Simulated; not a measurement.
# From contact to tunnelling in a linear Hf chain

How fast does the current decay across a gap in a linear Hf chain?

Main program and level: unnamed code; DFT PBE, plane waves, PAW; relaxation of a chain's period, in the first sound run; inputs show where later runs differ.

### 1. Set-up

The cell holds 1 atom: 1 Hf. Cell: a = 7.500 Å, b = 7.500 Å, c = 3.255 Å, α = 90.0°, β = 90.0°, γ = 90.0°. Vacuum lies along a and b. The structure's axis is c.

### 2. The relaxed wire

Band widths follow the bond lengths, so the chain is relaxed first. The atoms and the third cell vector are free; the box across stays fixed as vacuum. Moments are seeded so that a magnetic state can form if it lies lower. A Fermi-Dirac smearing is set since the result may be a metal. The pressure printed is a third of the stress's trace over the whole box, vacuum included; only the stress along the axis is relaxed.

Input file input.yaml:

```yaml
crystal:
  lattice:
    - [7.5, 0.0, 0.0]
    - [0.0, 7.5, 0.0]
    - [0.0, 0.0, 3.255]
  atoms:
    - { symbol: Hf, position: [0.5, 0.5, 0.0], spin: 1.0 }
magnetization:
  spin_polarized: true
kpoints:
  mp_grid: { grid: [1, 1, 25] }
scf:
  occupations: { method: fermi_dirac, width: 0.05 }
hamiltonian:
  xc: pbe
relax:
  cell: { fix: [a, b, alpha, beta, gamma] }
  max_steps: 60
```

Started as:

```console
dft run input.yaml --threads 4 --pin off --max-ram 8192MiB --backend cpu --events-out ev --progress --plain --runs-dir out
```

Numbers of over 12 decimals in the logs are rounded to 6 here.

The program printed:

```text
Engine: dft, aarch64-unknown-linux-gnu
Pseudopotentials: kind: paw
Pseudopotential: Hf, paw, valence charge 26, recommended cutoff 420 eV (normal), Hf.paw
Functional definition: PBE
  parameter kappa = 0.804
  parameter beta = 0.066725
  exchange = pbe_x(kappa = kappa, mu = beta*pi^2/3)
  correlation = pbe_c(beta = beta)
Crystal: 1 atoms, lattice volume = 183.094 Å³
Basis set: ecut = 420 eV, 3587 PW (Γ), exchange–correlation on 108×108×48 points (8 copies of the dense FFT grid, shifted against one another)
Bands: 18, of which v1, the nominal top of the filled ones, is band 13 counted from 1 (12 counted from 0)
Symmetry: 16 space group operations
Space group: P4/mmm (ITA 123), of the structure as read, at distance tolerance 5.7e-5 Å
Magnetic group: BNS 123.339 (UNI 999), of the structure as read, at distance tolerance 5.7e-5 Å
k-points: 13 of 25
Non-local potential: Hf, projectors of the file, l = 0: 3, l = 1: 2, l = 2: 2, l = 3: 3
PAW form: soft (Blöchl's): semilocal exchange-correlation on the pseudo side does not see the compensation charge
PAW one-centre angular grid: Hf, 590 points (default); XC on 64 Gauss nodes
Initial density: superposition of atomic densities (neutral atoms: chi_scale 0, normalization atom)
Starting moments: Σ|m| = 1 μB on 1 of 1 site
Initial wavefunctions: pseudopotential atomic-orbital guess
Functional: x = pbe(κ = 0.804, μ = 0.219515), c = pbe(β = 0.066725)
SCF iter   1: F=—  HF=-15716.484122 eV  |F-HF|=—  |Δ(HF+E_count)|=         —  Δρ=1.04e-2 (↑1.04e-2 ↓7.28e-3)  dr2=9.14e-1  dr2_m=1.10e-2  M=1.057 μB ∫|m|=1.057 μB  β_m=0.30  ethr=3.10e-3  ⟨swp⟩=4.8  Hψ=1968  notcnv=0
Mixer restart at iter 1: flushing history
preconditioner: auto → LDOS  [metal: Δε(μ)=0.048 eV  Ē_g=11.971 eV  σ=0.050 eV  W_gap=0.23  n_scr=22 (ndim 8)  ℏωp=11.6 eV  f_vac=0.642  D(μ)=4.92/eV (n_scr^D=30)]
spin=Collinear: LDOS preconditioning applied to the charge; magnetization (m = ρ↑ − ρ↓) channel mixes plain (no charge-response kernel on spin).
SCF iter   2: F=—  HF=-15716.428983 eV  |F-HF|=—  |Δ(HF+E_count)|=   5.51e-2  Δρ=6.89e-3 (↑6.89e-3 ↓5.04e-3)  dr2=4.48e-1  dr2_m=5.14e-3  M=1.089 μB ∫|m|=1.089 μB  β_m=0.59  ethr=3.10e-3  ⟨swp⟩=1.7  Hψ=704  notcnv=0
SCF iter   3: F=—  HF=-15716.358791 eV  |F-HF|=—  |Δ(HF+E_count)|=   7.02e-2  Δρ=2.49e-3 (↑2.45e-3 ↓2.49e-3)  dr2=3.00e-2  dr2_m=1.15e-3  M=1.181 μB ∫|m|=1.181 μB  β_m=0.80  ethr=1.72e-3  ⟨swp⟩=2.1  Hψ=668  notcnv=0
SCF iter   4: F=—  HF=-15716.436070 eV  |F-HF|=—  |Δ(HF+E_count)|=         —  Δρ=2.30e-3 (↑2.30e-3 ↓1.67e-3)  dr2=6.91e-3  dr2_m=4.93e-3  M=1.435 μB ∫|m|=1.435 μB  β_m=0.80  ethr=1.16e-4  ⟨swp⟩=2.3  Hψ=902  notcnv=0
Mixer restart at iter 4: flushing history
SCF iter   5: F=—  HF=-15716.446888 eV  |F-HF|=—  |Δ(HF+E_count)|=   1.08e-2  Δρ=2.01e-3 (↑2.01e-3 ↓1.76e-3)  dr2=3.68e-3  dr2_m=4.50e-3  M=1.612 μB ∫|m|=1.612 μB  β_m=0.80  ethr=2.66e-5  ⟨swp⟩=2.1  Hψ=939  notcnv=0
SCF iter   6: F=—  HF=-15716.454942 eV  |F-HF|=—  |Δ(HF+E_count)|=   8.05e-3  Δρ=2.45e-3 (↑2.45e-3 ↓2.30e-3)  dr2=4.66e-3  dr2_m=8.11e-3  M=1.819 μB ∫|m|=1.819 μB  β_m=0.45  ethr=1.42e-5  ⟨swp⟩=2.5  Hψ=948  notcnv=0
SCF iter   7: F=-15716.481150 eV  HF=-15716.475742 eV  |F-HF|=5.41e-3  |Δ(HF+E_count)|=   2.08e-2  Δρ=3.19e-3 (↑3.05e-3 ↓3.19e-3)  dr2=6.70e-3  dr2_m=1.47e-2  M=2.187 μB ∫|m|=2.187 μB  β_m=0.27  ethr=1.42e-5  ⟨swp⟩=2.0  Hψ=920  notcnv=0
SCF iter   8: F=-15716.496361 eV  HF=-15716.490664 eV  |F-HF|=5.70e-3  |Δ(HF+E_count)|=   1.49e-2  Δρ=2.37e-3 (↑2.37e-3 ↓2.35e-3)  dr2=4.43e-3  dr2_m=8.41e-3  M=2.376 μB ∫|m|=2.376 μB  β_m=0.87  ethr=1.42e-5  ⟨swp⟩=2.0  Hψ=879  notcnv=0
SCF iter   9: F=-15716.502762 eV  HF=-15716.501716 eV  |F-HF|=1.05e-3  |Δ(HF+E_count)|=   1.11e-2  Δρ=9.97e-4 (↑8.31e-4 ↓9.97e-4)  dr2=5.28e-4  dr2_m=1.28e-3  M=2.463 μB ∫|m|=2.463 μB  β_m=0.93  ethr=1.42e-5  ⟨swp⟩=2.0  Hψ=921  notcnv=0
SCF iter  10: F=-15716.503164 eV  HF=-15716.502975 eV  |F-HF|=1.89e-4  |Δ(HF+E_count)|=   1.26e-3  Δρ=7.13e-4 (↑5.73e-4 ↓7.13e-4)  dr2=2.75e-4  dr2_m=6.29e-4  M=2.471 μB ∫|m|=2.471 μB  β_m=0.96  ethr=2.03e-6  ⟨swp⟩=2.6  Hψ=791  notcnv=0
SCF iter  11: F=-15716.503343 eV  HF=-15716.503323 eV  |F-HF|=2.02e-5  |Δ(HF+E_count)|=   3.48e-4  Δρ=1.99e-4 (↑1.21e-4 ↓1.99e-4)  dr2=1.76e-5  dr2_m=4.01e-5  M=2.475 μB ∫|m|=2.475 μB  β_m=0.98  ethr=1.06e-6  ⟨swp⟩=2.0  Hψ=784  notcnv=0
SCF iter  12: F=-15716.503366 eV  HF=-15716.503365 eV  |F-HF|=1.12e-6  |Δ(HF+E_count)|=   4.14e-5  Δρ=2.56e-5 (↑2.28e-5 ↓2.56e-5)  dr2=1.11e-6  dr2_m=6.80e-7  M=2.476 μB ∫|m|=2.476 μB  β_m=0.99  ethr=6.78e-8  ⟨swp⟩=2.4  Hψ=846  notcnv=0
SCF iter  13: F=-15716.503367 eV  HF=-15716.503367 eV  |F-HF|=3.91e-7  |Δ(HF+E_count)|=   1.90e-6  Δρ=1.97e-5 (↑1.97e-5 ↓1.17e-5)  dr2=4.41e-7  dr2_m=3.06e-7  M=2.476 μB ∫|m|=2.476 μB  β_m=1.00  ethr=4.26e-9  ⟨swp⟩=2.1  Hψ=818  notcnv=0
SCF iter  14: F=-15716.503367 eV  HF=-15716.503367 eV  |F-HF|=2.47e-7  |Δ(HF+E_count)|=   3.23e-7  Δρ=1.74e-5 (↑1.74e-5 ↓1.24e-5)  dr2=3.12e-7  dr2_m=3.11e-7  M=2.476 μB ∫|m|=2.476 μB  β_m=0.96  ethr=1.70e-9  ⟨swp⟩=2.6  Hψ=845  notcnv=0
SCF iter  15: F=-15716.503367 eV  HF=-15716.503367 eV  |F-HF|=1.60e-7  |Δ(HF+E_count)|=   2.50e-7  Δρ=1.32e-5 (↑1.32e-5 ↓1.15e-5)  dr2=1.57e-7  dr2_m=2.15e-7  M=2.476 μB ∫|m|=2.476 μB  β_m=0.97  ethr=1.20e-9  ⟨swp⟩=2.5  Hψ=836  notcnv=0
SCF iter  16: F=-15716.503367 eV  HF=-15716.503367 eV  |F-HF|=1.19e-8  |Δ(HF+E_count)|=   2.54e-7  Δρ=2.12e-6 (↑2.12e-6 ↓1.30e-6)  dr2=6.22e-9  dr2_m=2.43e-9  M=2.475 μB ∫|m|=2.475 μB  β_m=0.85  ethr=6.05e-10  ⟨swp⟩=2.0  Hψ=828  notcnv=0
SCF iter  17: F=-15716.503367 eV  HF=-15716.503367 eV  |F-HF|=8.24e-10  |Δ(HF+E_count)|=   3.32e-9  Δρ=6.29e-7 (↑6.29e-7 ↓4.16e-7)  dr2=1.03e-9  dr2_m=2.85e-10  M=2.475 μB ∫|m|=2.475 μB  ethr=2.39e-11  ⟨swp⟩=2.1  Hψ=1661  notcnv=0
at 2 of the mixer's solves, the last at iteration 7, it left a direction of its history that read negative out of its fit and stepped the other way along it
SCF 1 converged in 17 iterations: F = -15716.503367 eV  dr2 = 1.03e-9
  greatest PAW one-centre occupation: 0.999 electrons in one spin orbital (limit 2), on the Hf atom at site 0 (counted from 0), in its partial waves of l = 0
relax step   1: F+E_penalty+E_count = -15716.50336740 eV  Δ(F+E_penalty+E_count) = +0.000e0 eV  max|allowed force component| = 0.000e0 eV/Å  Δτ_max = 0.0000 Å  P = -1.205 GPa  Ω = 183.094 Å³  fix = [a, b, alpha, beta, gamma]  reactions: a -0.323, b -0.323 GPa  (17 SCF iters, dr2 threshold 1.00e-7 eV, accepted)
Crystal: 1 atoms, lattice volume = 174.232 Å³
[...]
WARN: the starting moments were not kept: the SCF closed with an absolute magnetisation of 2.3e-5 μB, where they sum to 1 μB in size (1 site). That is at most 0.1 of that sum. Measured as dr2_m measures the in/out step, that magnetisation stands 5.8e-11 eV from none, at or under the dr2_threshold of 1.0e-7 eV: it is no larger than a step whose dr2_m would equal this threshold. The system may hold no moment; this SCF  [...]
SCF 3 converged in 15 iterations: F = -15716.893998 eV  dr2 = 8.33e-11
relax step   3: F+E_penalty+E_count = -15716.89399760 eV  Δ(F+E_penalty+E_count) = -2.482e-1 eV  max|allowed force component| = 0.000e0 eV/Å  Δτ_max = 0.0000 Å  P = -1.539 GPa  Ω = 165.306 Å³  energy of the carried Pulay correction = +7.454e-4 eV  fix = [a, b, alpha, beta, gamma]  reactions: a -0.341, b -0.341 GPa  (15 SCF iters, dr2 threshold 1.00e-7 eV, accepted)
[...]
relax step   4: F+E_penalty+E_count = -15717.09061968 eV  Δ(F+E_penalty+E_count) = -1.966e-1 eV  max|allowed force component| = 0.000e0 eV/Å  Δτ_max = 0.0000 Å  P = -1.163 GPa  Ω = 156.380 Å³  energy of the carried Pulay correction = +1.140e-3 eV  fix = [a, b, alpha, beta, gamma]  reactions: a -0.345, b -0.345 GPa  (12 SCF iters, dr2 threshold 1.00e-7 eV, accepted)
[...]
relax step   5: F+E_penalty+E_count = -15717.17644064 eV  Δ(F+E_penalty+E_count) = -8.582e-2 eV  max|allowed force component| = 0.000e0 eV/Å  Δτ_max = 0.0000 Å  P = -0.371 GPa  Ω = 147.454 Å³  energy of the carried Pulay correction = +1.550e-3 eV  fix = [a, b, alpha, beta, gamma]  reactions: a -0.374, b -0.374 GPa  (22 SCF iters, dr2 threshold 1.00e-7 eV, accepted)
[...]
relax step   6: F+E_penalty+E_count = -15717.17786700 eV  Δ(F+E_penalty+E_count) = -1.426e-3 eV  max|allowed force component| = 0.000e0 eV/Å  Δτ_max = 0.0000 Å  P = -0.235 GPa  Ω = 146.112 Å³  energy of the carried Pulay correction = +1.613e-3 eV  fix = [a, b, alpha, beta, gamma]  reactions: a -0.377, b -0.377 GPa  (11 SCF iters, dr2 threshold 1.00e-7 eV, accepted)
[...]
relax step   7: F+E_penalty+E_count = -15717.17788346 eV  Δ(F+E_penalty+E_count) = -1.646e-5 eV  max|allowed force component| = 0.000e0 eV/Å  Δτ_max = 0.0000 Å  P = -0.251 GPa  Ω = 146.264 Å³  energy of the carried Pulay correction = +1.606e-3 eV  fix = [a, b, alpha, beta, gamma]  reactions: a -0.377, b -0.377 GPa  (8 SCF iters, dr2 threshold 6.29e-9 eV, accepted)
Basis set: ecut = 420 eV, 2873 PW (Γ), exchange–correlation on 108×108×36 points (8 copies of the dense FFT grid, shifted against one another)
Initial wavefunctions: pseudopotential atomic-orbital guess (no wavefunctions were taken with the density)
iter 1 solved again at ethr=3.72e-8 eV; its pass at ethr=3.10e-3 eV (dr2=9.68e-6 eV) is discarded
SCF iter   1: F=—  HF=-15717.177029 eV  |F-HF|=—  |Δ(HF+E_count)|=         —  Δρ=3.51e-5 (↑3.37e-5 ↓3.51e-5)  dr2=1.05e-6  dr2_m=3.31e-9  M=0.168 μB ∫|m|=0.168 μB  β_m=0.65  ethr=3.72e-8  ⟨swp⟩=4.0  Hψ=3614  notcnv=0
preconditioner: auto → LDOS  [metal: Δε(μ)=0.075 eV  Ē_g=12.050 eV  σ=0.050 eV  W_gap=0.36  n_scr=20 (ndim 8)  ℏωp=13.0 eV  f_vac=0.661  D(μ)=2.59/eV (n_scr^D=12)]
spin=Collinear: LDOS preconditioning applied to the charge; magnetization (m = ρ↑ − ρ↓) channel mixes plain (no charge-response kernel on spin).
SCF iter   2: F=—  HF=-15717.177029 eV  |F-HF|=—  |Δ(HF+E_count)|=   1.09e-7  Δρ=1.99e-5 (↑1.99e-5 ↓1.96e-5)  dr2=1.29e-6  dr2_m=2.51e-9  M=0.168 μB ∫|m|=0.168 μB  β_m=0.38  ethr=4.04e-9  ⟨swp⟩=2.8  Hψ=831  notcnv=0
SCF iter   3: F=—  HF=-15717.177027 eV  |F-HF|=—  |Δ(HF+E_count)|=   1.28e-6  Δρ=1.23e-5 (↑1.20e-5 ↓1.23e-5)  dr2=1.74e-7  dr2_m=1.52e-9  M=0.168 μB ∫|m|=0.168 μB  β_m=0.53  ethr=4.04e-9  ⟨swp⟩=2.1  Hψ=811  notcnv=0
SCF iter   4: F=—  HF=-15717.177028 eV  |F-HF|=—  |Δ(HF+E_count)|=   3.26e-7  Δρ=2.30e-6 (↑2.30e-6 ↓1.96e-6)  dr2=5.38e-9  dr2_m=8.34e-10  M=0.168 μB ∫|m|=0.168 μB  β_m=0.77  ethr=6.70e-10  ⟨swp⟩=2.0  Hψ=776  notcnv=0
SCF iter   5: F=—  HF=-15717.177028 eV  |F-HF|=—  |Δ(HF+E_count)|=   1.65e-8  Δρ=5.93e-7 (↑5.93e-7 ↓4.17e-7)  dr2=4.91e-10  dr2_m=2.62e-10  M=0.168 μB ∫|m|=0.168 μB  β_m=0.88  ethr=2.07e-11  ⟨swp⟩=2.0  Hψ=788  notcnv=0
SCF iter   6: F=—  HF=-15717.177028 eV  |F-HF|=—  |Δ(HF+E_count)|=  9.17e-10  Δρ=3.12e-7 (↑3.12e-7 ↓2.93e-7)  dr2=1.08e-10  dr2_m=1.08e-10  M=0.168 μB ∫|m|=0.168 μB  β_m=0.94  ethr=1.89e-12  ⟨swp⟩=2.0  Hψ=817  notcnv=0
SCF iter   7: F=—  HF=-15717.177028 eV  |F-HF|=—  |Δ(HF+E_count)|=  4.95e-10  Δρ=1.51e-7 (↑1.51e-7 ↓1.06e-7)  dr2=2.97e-11  dr2_m=1.58e-11  M=0.168 μB ∫|m|=0.169 μB  β_m=0.93  ethr=1.00e-12  ⟨swp⟩=2.2  Hψ=812  notcnv=0
SCF iter   8: F=-15717.177028 eV  HF=-15717.177028 eV  |F-HF|=3.64e-12  |Δ(HF+E_count)|=  8.00e-11  Δρ=3.91e-8 (↑3.91e-8 ↓2.46e-8)  dr2=6.28e-12  dr2_m=6.36e-13  M=0.168 μB ∫|m|=0.169 μB  ethr=1.00e-12  ⟨swp⟩=4.3  Hψ=2351  notcnv=0
SCF 8 converged in 8 iterations: F = -15717.177028 eV  dr2 = 6.28e-12
relax step   8: F+E_penalty+E_count = -15717.17702782 eV  Δ(F+E_penalty+E_count) = +8.556e-4 eV  max|allowed force component| = 0.000e0 eV/Å  Δτ_max = 0.0000 Å  P = -0.255 GPa  Ω = 146.264 Å³  fix = [a, b, alpha, beta, gamma]  reactions: a -0.380, b -0.380 GPa  stress off target by 4.91e-3 GPa on what of the cell is left free  SCF on the basis re-selected at this cell (its energy is not comparable with the rows above)  (8 SCF iters)
basis re-selected at this cell: Δ(F+E_penalty+E_count) = +8.556e-4 eV, ΔP = -0.003 GPa vs the last step (what re-selecting the basis moved, of the pressure what is left beyond the Pulay correction that the steps carried, after the strain that the cell walked since its last selection, with what the two solves' SCF thresholds leave and, on support functions, any second-order correction that the steps lacked; it is no measure of the basis error at this ecutwfc). The dense FFT grid was sized anew with the basis: this SCF ran on 54×54×18 points, the steps before it on 54×54×24, so part of this shift can come from that change (see relax.cell in the input reference). [rest of the remark cut]
SCF converged after 8 iterations
Magnetization: 0.1685 μB (13.0842 up, 12.9158 down)
Absolute magnetization: 0.1694 μB (∫|ρ↑−ρ↓|, with the PAW one-centre terms)
Spin contamination: 0.0007 ħ² per cell (⟨S²⟩ above its minimum at these occupations)
Per-site moments (μB) at R_I (Å): [(0.063028, 1.072600)]
Free energy (F): -15717.177028 eV
Harris-Foulkes:  -15717.177028 eV  (|F-HF|=3.64e-12)
Internal energy: -15717.155001 eV  (E = F + TS)
E sigma→0 (E₀):  -15717.166015 eV
Entropy (-TS):   -0.022027 eV (-22.027 meV/atom)
Fermi energy:    0.372982 eV
--- Per-component energies (eV) ---
  E_band       = -484.090539
  E_kinetic    = 425.903339
  E_local      = -11772.778725  (includes V_loc(G=0)·N_el)
  E_nonlocal   = -1244.502471
  E_hartree    = 5474.325610
  E_xc         = -297.834905
  E_vxc        = -263.012714  (∫ρ·V_xc dr)
  E_paw        = -6927.759997  (= ΣΔE_a)
  E_vpaw       = 1421.649148  (= ΣTr[D̂ρ^β])
  E_aug_tail   = -0.000001  (compensation charges beyond the density's cutoff)
  E_ewald      = -1374.507851
  E_smearing   = -0.022027  (= −TS)
  E_closure    = -0.000000  (closes the sum)
  Σ components = -15717.177028   (vs F -15717.177028, Δ=0.00e0)
--- Forces (eV/Å), atoms counted from 1 ---
  atom   1  Hf     0.00000000     0.00000000     0.00000000
  max |Σ_I F_I| component: 5.05e-29 eV/Å
--- Stress (GPa, compression-positive) ---
       -0.379568       0.000000       0.000000
        0.000000      -0.379568       0.000000
        0.000000       0.000000      -0.004913
  P = ⅓ Tr σ = -0.2547 GPa (-2.547 kbar)
--- Relaxed structure (7 steps of the walk, 7 accepted, 1 SCFs on fresh bases) ---
  F+E_penalty+E_count = -15717.17702782 eV   max|allowed force component| = 0.000e0 eV/Å   (the final SCF, on the basis selected at the relaxed cell)
  cell:  # Å, volume = 146.2636 Å³
    - [7.5, 0.0, 0.0]
    - [0.0, 7.5, 0.0]
    - [0.0, 0.0, 2.600243]
  atoms:
    - { symbol: Hf, position: [0.5, 0.5, 0.0] }
```

Run time: 20 s. Hardware: 4 threads of Arm Neoverse V2, shared host; peak memory 0.47 GiB; 71 s of CPU time.

Step by step:

```csv
step,energy less that of the first step (eV),largest force component (eV/Å),pressure (GPa),volume (Å³)
1,0.0000,0.0000,-1.20,183.09
2,-0.1424,0.0000,-0.91,174.23
3,-0.3906,0.0000,-1.54,165.31
4,-0.5873,0.0000,-1.16,156.38
5,-0.6731,0.0000,-0.37,147.45
6,-0.6745,0.0000,-0.23,146.11
7,-0.6745,0.0000,-0.25,146.26
8*,-0.6737,0.0000,-0.25,146.26
```

Relaxation steps marked * repeat the geometry before them on a plane-wave basis chosen anew for their cell, so energy and pressure can jump there.

```csv
cell as run,before,after,change
c (Å),3.255,2.600,-20.1 %
```

The relaxed structure:

```xyz
1
Lattice="7.5000 0.0000 0.0000 0.0000 7.5000 0.0000 0.0000 0.0000 2.6002" Properties=species:S:1:pos:R:3
Hf    3.7500    3.7500    0.0000
```

Numbers from this step:

- energy at zero smearing: -15717.1660 eV
- total moment: 0.1685 μB
- absolute moment: 0.1694 μB
- cell length along the wire: 2.600 Å

The cell's length comes to 2.600 Å with an absolute moment of 0.17 μB a cell. That is -20 % against the start, more than a small adjustment.

The cell shrank by 20.1 % in its periodic edges.

[end of part 1 of 5]

[Logs are printed without paths, hosts, clocks, repeated set-up lines and the standing remarks that a program may print on its own settings, such as how far it seeks lower states.]

[Hosts, paths, dates, database ids (printed as entryN), source tags and the programs' standing remarks are cut or masked in the printed files.]
